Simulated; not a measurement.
# Pulling apart: C2, between Ag (111) faces with pyramids, part 5 of 6

Wanted: the geometry, energy and conductance at each step of a pull.

DFT PBE, plane waves, PAW; relaxation of a junction, electrodes held but for their tips (the session's first sound run).

So far, conductance of the junction (G₀): step 3 (transmission, displacement 0 Å) 0.130; step 5 (displacement 0.3 Å) 0.123; step 7 (displacement 0.6 Å) 0.113; step 9 (displacement 0.9 Å) 0.0980.

## 10. Relaxing the junction, displacement 1.3 Å

This step: DFT PBE, plane waves, PAW; relaxation of a junction, electrodes held but for their tips.

The electrodes are moved to a displacement of 1.3 Å, starting from the last relaxed geometry, with the added length put in thirds behind each tip atom and into one gap between the tips; the free atoms then relax.

The cell differs from the one that the last finished run ended in (c 27.578 → 27.978 Å).

File input.yaml:

```yaml
crystal:
  lattice:
    - [8.8034794258, 0.0, 0.0]
    - [4.4017397129, 7.6240368244, 0.0]
    - [0.0, 0.0, 27.9775920478]
  atoms:
    - { symbol: Ag, position: [0.722222222, 0.722222222, 0.0] }
    - { symbol: Ag, position: [0.722222222, 0.055555556, 0.0] }
    - { symbol: Ag, position: [0.722222222, 0.388888889, 0.0] }
    - { symbol: Ag, position: [0.055555556, 0.722222222, 0.0] }
    - { symbol: Ag, position: [0.055555556, 0.055555556, 0.0] }
    - { symbol: Ag, position: [0.055555556, 0.388888889, 0.0] }
    - { symbol: Ag, position: [0.388888889, 0.722222222, 0.0] }
    - { symbol: Ag, position: [0.388888889, 0.055555556, 0.0] }
    - { symbol: Ag, position: [0.388888889, 0.388888889, 0.0] }
    - { symbol: Ag, position: [0.833333333, 0.833333333, 0.085640095] }
    - { symbol: Ag, position: [0.833333333, 0.166666667, 0.085640095] }
    - { symbol: Ag, position: [0.833333333, 0.5, 0.085640095] }
    - { symbol: Ag, position: [0.166666667, 0.833333333, 0.085640095] }
    - { symbol: Ag, position: [0.166666667, 0.166666667, 0.085640095] }
    - { symbol: Ag, position: [0.166666667, 0.5, 0.085640095] }
    - { symbol: Ag, position: [0.5, 0.833333333, 0.085640095] }
    - { symbol: Ag, position: [0.5, 0.166666667, 0.085640095] }
    - { symbol: Ag, position: [0.5, 0.5, 0.085640095] }
    - { symbol: Ag, position: [0.944444444, 0.944444444, 0.171280188] }
    - { symbol: Ag, position: [0.944444444, 0.277777778, 0.171280188] }
    - { symbol: Ag, position: [0.944444444, 0.611111111, 0.171280188] }
    - { symbol: Ag, position: [0.277777778, 0.944444444, 0.171280188] }
    - { symbol: Ag, position: [0.277777778, 0.277777778, 0.171280188] }
    - { symbol: Ag, position: [0.277777778, 0.611111111, 0.171280188] }
    - { symbol: Ag, position: [0.611111111, 0.944444444, 0.171280188] }
    - { symbol: Ag, position: [0.611111111, 0.277777778, 0.171280188] }
    - { symbol: Ag, position: [0.611111111, 0.611111111, 0.171280188] }
    - { symbol: Ag, position: [0.393860651, 0.393860651, 0.256010475] }
    - { symbol: Ag, position: [0.712278698, 0.393860651, 0.256010475] }
    - { symbol: Ag, position: [0.393860651, 0.712278698, 0.256010475] }
    - { symbol: Ag, position: [0.5, 0.5, 0.357231182] }
    - { symbol: C, position: [0.5, 0.5, 0.432285902] }
    - { symbol: C, position: [0.5, 0.5, 0.482074004] }
    - { symbol: Ag, position: [0.5, 0.5, 0.557128724] }
    - { symbol: Ag, position: [0.606139349, 0.606139349, 0.658349431] }
    - { symbol: Ag, position: [0.287721302, 0.606139349, 0.658349431] }
    - { symbol: Ag, position: [0.606139349, 0.287721302, 0.658349431] }
    - { symbol: Ag, position: [0.388888889, 0.388888889, 0.743079718] }
    - { symbol: Ag, position: [0.388888889, 0.722222222, 0.743079718] }
    - { symbol: Ag, position: [0.388888889, 0.055555556, 0.743079718] }
    - { symbol: Ag, position: [0.722222222, 0.388888889, 0.743079718] }
    - { symbol: Ag, position: [0.722222222, 0.722222222, 0.743079718] }
    - { symbol: Ag, position: [0.722222222, 0.055555556, 0.743079718] }
    - { symbol: Ag, position: [0.055555556, 0.388888889, 0.743079718] }
    - { symbol: Ag, position: [0.055555556, 0.722222222, 0.743079718] }
    - { symbol: Ag, position: [0.055555556, 0.055555556, 0.743079718] }
    - { symbol: Ag, position: [0.5, 0.5, 0.828719812] }
    - { symbol: Ag, position: [0.5, 0.833333333, 0.828719812] }
    - { symbol: Ag, position: [0.5, 0.166666667, 0.828719812] }
    - { symbol: Ag, position: [0.833333333, 0.5, 0.828719812] }
    - { symbol: Ag, position: [0.833333333, 0.833333333, 0.828719812] }
    - { symbol: Ag, position: [0.833333333, 0.166666667, 0.828719812] }
    - { symbol: Ag, position: [0.166666667, 0.5, 0.828719812] }
    - { symbol: Ag, position: [0.166666667, 0.833333333, 0.828719812] }
    - { symbol: Ag, position: [0.166666667, 0.166666667, 0.828719812] }
    - { symbol: Ag, position: [0.611111111, 0.611111111, 0.914359906] }
    - { symbol: Ag, position: [0.611111111, 0.944444444, 0.914359906] }
    - { symbol: Ag, position: [0.611111111, 0.277777778, 0.914359906] }
    - { symbol: Ag, position: [0.944444444, 0.611111111, 0.914359906] }
    - { symbol: Ag, position: [0.944444444, 0.944444444, 0.914359906] }
    - { symbol: Ag, position: [0.944444444, 0.277777778, 0.914359906] }
    - { symbol: Ag, position: [0.277777778, 0.611111111, 0.914359906] }
    - { symbol: Ag, position: [0.277777778, 0.944444444, 0.914359906] }
    - { symbol: Ag, position: [0.277777778, 0.277777778, 0.914359906] }
kpoints:
  mp_grid: { grid: [2, 2, 1] }
scf:
  occupations: { method: fermi_dirac, width: 0.1 }
hamiltonian:
  xc: pbe
relax:
  constraints:
    - { sites: [0, 1, 2, 3, 4, 5, 6, 7, 8, 9, 10, 11, 12, 13, 14, 15, 16, 17, 18, 19, 20, 21, 22, 23, 24, 25, 26, 37, 38, 39, 40, 41, 42, 43, 44, 45, 46, 47, 48, 49, 50, 51, 52, 53, 54, 55, 56, 57, 58, 59, 60, 61, 62, 63] }
  f_tol: 0.05
  max_steps: 45
```

Started as:

```bash
$ dft run input.yaml --threads 16 --pin off --max-ram 61440MiB --backend cuda --events-out ev --progress --plain --runs-dir out --max-vram 78GiB
```

Numbers of over 12 decimals in the logs are rounded to 6 here.

The log of the run:

```text
[...]
Crystal: 64 atoms, lattice volume = 1877.801 Å³
Basis set: ecut = 420 eV, 36687 PW (Γ), exchange–correlation on 120×120×384 points (8 copies of the dense FFT grid, shifted against one another)
Bands: 712, of which v1, the nominal top of the filled ones, is band 593 counted from 1 (592 counted from 0)
Symmetry: 12 space group operations
[...]
k-points: 2 of 4
[...]
- { symbol: Ag, position: [0.388889, 0.388888889, 1.406250157553329e-10] }
    - { symbol: Ag, position: [0.833333, 0.833333, 0.085640] }
    - { symbol: Ag, position: [0.833333333, 0.166667, 0.085640] }
[...]
- { symbol: C, position: [0.5, 0.500000, 0.434679] }
    - { symbol: C, position: [0.5, 0.500000, 0.479681] }
[...]
- { symbol: Ag, position: [0.944444, 0.277777778, 0.914360] }
    - { symbol: Ag, position: [0.277778, 0.611111111, 0.914360] }
    - { symbol: Ag, position: [0.277777778, 0.944444444, 0.914360] }
    - { symbol: Ag, position: [0.277778, 0.277777778, 0.914360] }
[key lines of the parts left out:]
SCF converged after 4 iterations
```

Run time: 5.6 s. Hardware: 1 × NVIDIA GB200 with 16 threads of Arm Neoverse V2, shared host; peak memory 1.6 GiB; 14 s of CPU time.

The largest force component on a free atom ends at 0.034 eV/Å, under the limit of 0.05. The apex atoms end 5.45 Å apart, and their nearest bridge atoms lie at 2.10 Å (Ag–C) and 2.10 Å (Ag–C).

## 11. Transmission between the leads, displacement 1.3 Å

This step: DFT PBE, plane waves, PAW; transmission of a junction between electrodes.

The transmission is computed for this geometry in the same way.

File input.yaml:

```yaml
crystal:
  lattice:
    - [8.8034794258, 0.0, 0.0]
    - [4.4017397129, 7.6240368244, 0.0]
    - [0.0, 0.0, 27.9775920478]
  atoms:
    - { symbol: Ag, position: [0.722222222, 0.722222222, 1.0e-10] }
    - { symbol: Ag, position: [0.722222222, 0.055555556, 1.0e-10] }
    - { symbol: Ag, position: [0.722222222, 0.388888889, 1.0e-10] }
    - { symbol: Ag, position: [0.055555556, 0.722222222, 1.0e-10] }
    - { symbol: Ag, position: [0.0555555557, 0.0555555557, 1.0e-10] }
    - { symbol: Ag, position: [0.0555555557, 0.3888888887, 1.0e-10] }
    - { symbol: Ag, position: [0.388888889, 0.722222222, 1.0e-10] }
    - { symbol: Ag, position: [0.3888888887, 0.0555555557, 1.0e-10] }
    - { symbol: Ag, position: [0.388888889, 0.388888889, 1.0e-10] }
    - { symbol: Ag, position: [0.8333333333, 0.8333333333, 0.0856400946] }
    - { symbol: Ag, position: [0.833333333, 0.166666667, 0.0856400946] }
    - { symbol: Ag, position: [0.833333333, 0.5, 0.0856400946] }
    - { symbol: Ag, position: [0.166666667, 0.833333333, 0.0856400946] }
    - { symbol: Ag, position: [0.1666666667, 0.1666666667, 0.0856400946] }
    - { symbol: Ag, position: [0.166666667, 0.5, 0.0856400946] }
    - { symbol: Ag, position: [0.5, 0.833333333, 0.0856400946] }
    - { symbol: Ag, position: [0.5, 0.166666667, 0.0856400946] }
    - { symbol: Ag, position: [0.5, 0.5, 0.0856400946] }
    - { symbol: Ag, position: [0.9444444443, 0.9444444443, 0.1712801881] }
    - { symbol: Ag, position: [0.944444444, 0.277777778, 0.1712801881] }
    - { symbol: Ag, position: [0.9444444443, 0.6111111113, 0.1712801881] }
    - { symbol: Ag, position: [0.277777778, 0.944444444, 0.1712801881] }
    - { symbol: Ag, position: [0.277777778, 0.277777778, 0.1712801881] }
    - { symbol: Ag, position: [0.277777778, 0.611111111, 0.1712801881] }
    - { symbol: Ag, position: [0.6111111113, 0.9444444443, 0.1712801881] }
    - { symbol: Ag, position: [0.611111111, 0.277777778, 0.1712801881] }
    - { symbol: Ag, position: [0.611111111, 0.611111111, 0.1712801881] }
    - { symbol: Ag, position: [0.3938631355, 0.3938631355, 0.2558664006] }
    - { symbol: Ag, position: [0.712273729, 0.3938631355, 0.2558664006] }
    - { symbol: Ag, position: [0.3938631355, 0.712273729, 0.2558664006] }
    - { symbol: Ag, position: [0.5, 0.5, 0.3597312888] }
    - { symbol: C, position: [0.5, 0.5, 0.4346786175] }
    - { symbol: C, position: [0.5, 0.5, 0.4796812888] }
    - { symbol: Ag, position: [0.5, 0.5, 0.5546286175] }
    - { symbol: Ag, position: [0.6061368645, 0.6061368645, 0.6584935057] }
    - { symbol: Ag, position: [0.287726271, 0.6061368645, 0.6584935057] }
    - { symbol: Ag, position: [0.6061368645, 0.287726271, 0.6584935057] }
    - { symbol: Ag, position: [0.388888889, 0.388888889, 0.7430797181] }
    - { symbol: Ag, position: [0.388888889, 0.722222222, 0.7430797181] }
    - { symbol: Ag, position: [0.3888888887, 0.0555555557, 0.7430797181] }
    - { symbol: Ag, position: [0.722222222, 0.388888889, 0.7430797181] }
    - { symbol: Ag, position: [0.722222222, 0.722222222, 0.7430797181] }
    - { symbol: Ag, position: [0.722222222, 0.055555556, 0.7430797181] }
    - { symbol: Ag, position: [0.0555555557, 0.3888888887, 0.7430797181] }
    - { symbol: Ag, position: [0.055555556, 0.722222222, 0.7430797181] }
    - { symbol: Ag, position: [0.0555555557, 0.0555555557, 0.7430797181] }
    - { symbol: Ag, position: [0.5, 0.5, 0.8287198116] }
    - { symbol: Ag, position: [0.5, 0.833333333, 0.8287198116] }
    - { symbol: Ag, position: [0.5, 0.166666667, 0.8287198116] }
    - { symbol: Ag, position: [0.833333333, 0.5, 0.8287198116] }
    - { symbol: Ag, position: [0.8333333333, 0.8333333333, 0.8287198116] }
    - { symbol: Ag, position: [0.833333333, 0.166666667, 0.8287198116] }
    - { symbol: Ag, position: [0.166666667, 0.5, 0.8287198116] }
    - { symbol: Ag, position: [0.166666667, 0.833333333, 0.8287198116] }
    - { symbol: Ag, position: [0.1666666667, 0.1666666667, 0.8287198116] }
    - { symbol: Ag, position: [0.611111111, 0.611111111, 0.9143599061] }
    - { symbol: Ag, position: [0.6111111113, 0.9444444443, 0.9143599061] }
    - { symbol: Ag, position: [0.611111111, 0.277777778, 0.9143599061] }
    - { symbol: Ag, position: [0.9444444443, 0.6111111113, 0.9143599061] }
    - { symbol: Ag, position: [0.9444444443, 0.9444444443, 0.9143599061] }
    - { symbol: Ag, position: [0.944444444, 0.277777778, 0.9143599061] }
    - { symbol: Ag, position: [0.277777778, 0.611111111, 0.9143599061] }
    - { symbol: Ag, position: [0.277777778, 0.944444444, 0.9143599061] }
    - { symbol: Ag, position: [0.277777778, 0.277777778, 0.9143599061] }
kpoints:
  mp_grid: { grid: [4, 4, 1] }
scf:
  occupations: { method: fermi_dirac, width: 0.1 }
hamiltonian:
  xc: pbe
output:
  transmission:
    leads: [[55, 0]]
    e_range: [-0.42, 0.42]
    de: 0.035
    kmesh: [4, 4]
  write_potential: true
  write_density: true
  volumetric_format: npy
```

The log of the run:

```text
[...]
Crystal: 64 atoms, lattice volume = 1877.801 Å³
Basis set: ecut = 420 eV, 36687 PW (Γ)
Bands: 712, of which v1, the nominal top of the filled ones, is band 593 counted from 1 (592 counted from 0)
Symmetry: 12 space group operations
[...]
k-points: 4 of 16
[...]
transmission: 140 of 140 steps passed
[...]
SCF converged after 16 iterations
[...]
--- Transmission ---
  basis      : 583 plane waves across, 35 finite elements along
  points     : 4, standing for a mesh of 4 x 4
  on the GPU : 4 of these points
[...]
filled         : 2.3 meV over the level at which it is neutral
    channels       : 7.687500e0 a spin
[...]
junction   : crystal 0 to crystal 0, -0.50 to 25.08 Å
    transmission   : 6.797441e-2 a spin
[...]
resistance     : 1.1835e-1 Ω µm² beyond half of each lead's own
```

Wall time 47 s (1 × NVIDIA GB200 with 16 threads); peak memory 6.1 GiB; 5.5 min of CPU time.

The conductance is 0.0725 G₀. The conductance is 0.74 times that of the last run that gave one. The lead's Hamiltonian steps by 34.6 meV, which the program calls too much for a lead. The largest term of the program's error estimate is 20 %, from the steps of its leads' Hamiltonians or their offsets.

## 12. Relaxing the junction, displacement 1.8 Å

This step: DFT PBE, plane waves, PAW; relaxation of a junction, electrodes held but for their tips.

The electrodes are moved to a displacement of 1.8 Å, starting from the last relaxed geometry, with the added length put in thirds behind each tip atom and into one gap between the tips; the free atoms then relax.

The cell differs from the one that the last finished run ended in (c 27.978 → 28.478 Å).

File input.yaml:

```yaml
crystal:
  lattice:
    - [8.8034794258, 0.0, 0.0]
    - [4.4017397129, 7.6240368244, 0.0]
    - [0.0, 0.0, 28.4775920478]
  atoms:
    - { symbol: Ag, position: [0.722222222, 0.722222222, 0.0] }
    - { symbol: Ag, position: [0.722222222, 0.055555556, 0.0] }
    - { symbol: Ag, position: [0.722222222, 0.388888889, 0.0] }
    - { symbol: Ag, position: [0.055555556, 0.722222222, 0.0] }
    - { symbol: Ag, position: [0.055555556, 0.055555556, 0.0] }
    - { symbol: Ag, position: [0.055555556, 0.388888889, 0.0] }
    - { symbol: Ag, position: [0.388888889, 0.722222222, 0.0] }
    - { symbol: Ag, position: [0.388888889, 0.055555556, 0.0] }
    - { symbol: Ag, position: [0.388888889, 0.388888889, 0.0] }
    - { symbol: Ag, position: [0.833333333, 0.833333333, 0.084136455] }
    - { symbol: Ag, position: [0.833333333, 0.166666667, 0.084136455] }
    - { symbol: Ag, position: [0.833333333, 0.5, 0.084136455] }
    - { symbol: Ag, position: [0.166666667, 0.833333333, 0.084136455] }
    - { symbol: Ag, position: [0.166666667, 0.166666667, 0.084136455] }
    - { symbol: Ag, position: [0.166666667, 0.5, 0.084136455] }
    - { symbol: Ag, position: [0.5, 0.833333333, 0.084136455] }
    - { symbol: Ag, position: [0.5, 0.166666667, 0.084136455] }
    - { symbol: Ag, position: [0.5, 0.5, 0.084136455] }
    - { symbol: Ag, position: [0.944444444, 0.944444444, 0.168272908] }
    - { symbol: Ag, position: [0.944444444, 0.277777778, 0.168272908] }
    - { symbol: Ag, position: [0.944444444, 0.611111111, 0.168272908] }
    - { symbol: Ag, position: [0.277777778, 0.944444444, 0.168272908] }
    - { symbol: Ag, position: [0.277777778, 0.277777778, 0.168272908] }
    - { symbol: Ag, position: [0.277777778, 0.611111111, 0.168272908] }
    - { symbol: Ag, position: [0.611111111, 0.944444444, 0.168272908] }
    - { symbol: Ag, position: [0.611111111, 0.277777778, 0.168272908] }
    - { symbol: Ag, position: [0.611111111, 0.611111111, 0.168272908] }
    - { symbol: Ag, position: [0.393863135, 0.393863135, 0.251373984] }
    - { symbol: Ag, position: [0.712273729, 0.393863135, 0.251373984] }
    - { symbol: Ag, position: [0.393863135, 0.712273729, 0.251373984] }
    - { symbol: Ag, position: [0.5, 0.5, 0.359267802] }
    - { symbol: C, position: [0.5, 0.5, 0.432899231] }
    - { symbol: C, position: [0.5, 0.5, 0.482964315] }
    - { symbol: Ag, position: [0.5, 0.5, 0.556595744] }
    - { symbol: Ag, position: [0.606136865, 0.606136865, 0.664489562] }
    - { symbol: Ag, position: [0.287726271, 0.606136865, 0.664489562] }
    - { symbol: Ag, position: [0.606136865, 0.287726271, 0.664489562] }
    - { symbol: Ag, position: [0.388888889, 0.388888889, 0.747590638] }
    - { symbol: Ag, position: [0.388888889, 0.722222222, 0.747590638] }
    - { symbol: Ag, position: [0.388888889, 0.055555556, 0.747590638] }
    - { symbol: Ag, position: [0.722222222, 0.388888889, 0.747590638] }
    - { symbol: Ag, position: [0.722222222, 0.722222222, 0.747590638] }
    - { symbol: Ag, position: [0.722222222, 0.055555556, 0.747590638] }
    - { symbol: Ag, position: [0.055555556, 0.388888889, 0.747590638] }
    - { symbol: Ag, position: [0.055555556, 0.722222222, 0.747590638] }
    - { symbol: Ag, position: [0.055555556, 0.055555556, 0.747590638] }
    - { symbol: Ag, position: [0.5, 0.5, 0.831727092] }
    - { symbol: Ag, position: [0.5, 0.833333333, 0.831727092] }
    - { symbol: Ag, position: [0.5, 0.166666667, 0.831727092] }
    - { symbol: Ag, position: [0.833333333, 0.5, 0.831727092] }
    - { symbol: Ag, position: [0.833333333, 0.833333333, 0.831727092] }
    - { symbol: Ag, position: [0.833333333, 0.166666667, 0.831727092] }
    - { symbol: Ag, position: [0.166666667, 0.5, 0.831727092] }
    - { symbol: Ag, position: [0.166666667, 0.833333333, 0.831727092] }
    - { symbol: Ag, position: [0.166666667, 0.166666667, 0.831727092] }
    - { symbol: Ag, position: [0.611111111, 0.611111111, 0.915863546] }
    - { symbol: Ag, position: [0.611111111, 0.944444444, 0.915863546] }
    - { symbol: Ag, position: [0.611111111, 0.277777778, 0.915863546] }
    - { symbol: Ag, position: [0.944444444, 0.611111111, 0.915863546] }
    - { symbol: Ag, position: [0.944444444, 0.944444444, 0.915863546] }
    - { symbol: Ag, position: [0.944444444, 0.277777778, 0.915863546] }
    - { symbol: Ag, position: [0.277777778, 0.611111111, 0.915863546] }
    - { symbol: Ag, position: [0.277777778, 0.944444444, 0.915863546] }
    - { symbol: Ag, position: [0.277777778, 0.277777778, 0.915863546] }
kpoints:
  mp_grid: { grid: [2, 2, 1] }
scf:
  occupations: { method: fermi_dirac, width: 0.1 }
hamiltonian:
  xc: pbe
relax:
  constraints:
    - { sites: [0, 1, 2, 3, 4, 5, 6, 7, 8, 9, 10, 11, 12, 13, 14, 15, 16, 17, 18, 19, 20, 21, 22, 23, 24, 25, 26, 37, 38, 39, 40, 41, 42, 43, 44, 45, 46, 47, 48, 49, 50, 51, 52, 53, 54, 55, 56, 57, 58, 59, 60, 61, 62, 63] }
  f_tol: 0.05
  max_steps: 45
```

The log of the run:

```text
[...]
Crystal: 64 atoms, lattice volume = 1911.360 Å³
Basis set: ecut = 420 eV, 37421 PW (Γ), exchange–correlation on 120×120×384 points (8 copies of the dense FFT grid, shifted against one another)
Bands: 712, of which v1, the nominal top of the filled ones, is band 593 counted from 1 (592 counted from 0)
Symmetry: 12 space group operations
[...]
k-points: 2 of 4
[...]
- { symbol: Ag, position: [0.833333, 0.833333, 0.084136] }
    - { symbol: Ag, position: [0.833333333, 0.166667, 0.084136] }
    - { symbol: Ag, position: [0.833333, 0.500000, 0.084136] }
[...]
- { symbol: C, position: [0.5, 0.500000, 0.435901] }
    - { symbol: C, position: [0.5, 0.500000, 0.479962] }
[...]
- { symbol: Ag, position: [0.944444, 0.277777778, 0.915864] }
    - { symbol: Ag, position: [0.277778, 0.611111111, 0.915864] }
    - { symbol: Ag, position: [0.277777778, 0.944444444, 0.915864] }
    - { symbol: Ag, position: [0.277778, 0.277777778, 0.915864] }
[key lines of the parts left out:]
SCF converged after 5 iterations
```

Run time: 5.8 s. Hardware: 1 × NVIDIA GB200 with 16 threads; peak memory 1.6 GiB.

The largest force component on a free atom ends at 0.049 eV/Å, under the limit of 0.05. The apex atoms end 5.40 Å apart, and their nearest bridge atoms lie at 2.07 Å (Ag–C) and 2.07 Å (Ag–C).

## 13. Comparing the runs

Times are for 1 × NVIDIA GB200 with 16 threads of Arm Neoverse V2, shared host. Results by setting:

| no. | displacement (Å) | energy at zero smearing less the lowest (eV) | time | memory (GiB) |
| --- | --- | --- | --- | --- |
| 1 | 0 | 0 | 4.4 s | 1.5 |
| 2 | 0.3 | 0.2014 | 5.3 s | 1.5 |
| 3 | 0.6 | 0.4638 | 5.3 s | 1.6 |
| 4 | 0.9 | 0.7641 | 5.9 s | 1.6 |
| 5 | 1.3 | 1.179 | 5.6 s | 1.6 |
| 6 | 1.8 | 1.632 | 5.8 s | 1.6 |

[end of part 5 of 6]

[Logs are printed without paths, hosts, clocks, repeated set-up lines and the standing remarks that a program may print on its own settings, such as how far it seeks lower states.]

[Hosts, paths, dates, database ids (printed as entryN), source tags and the programs' standing remarks are cut or masked in the printed files.]
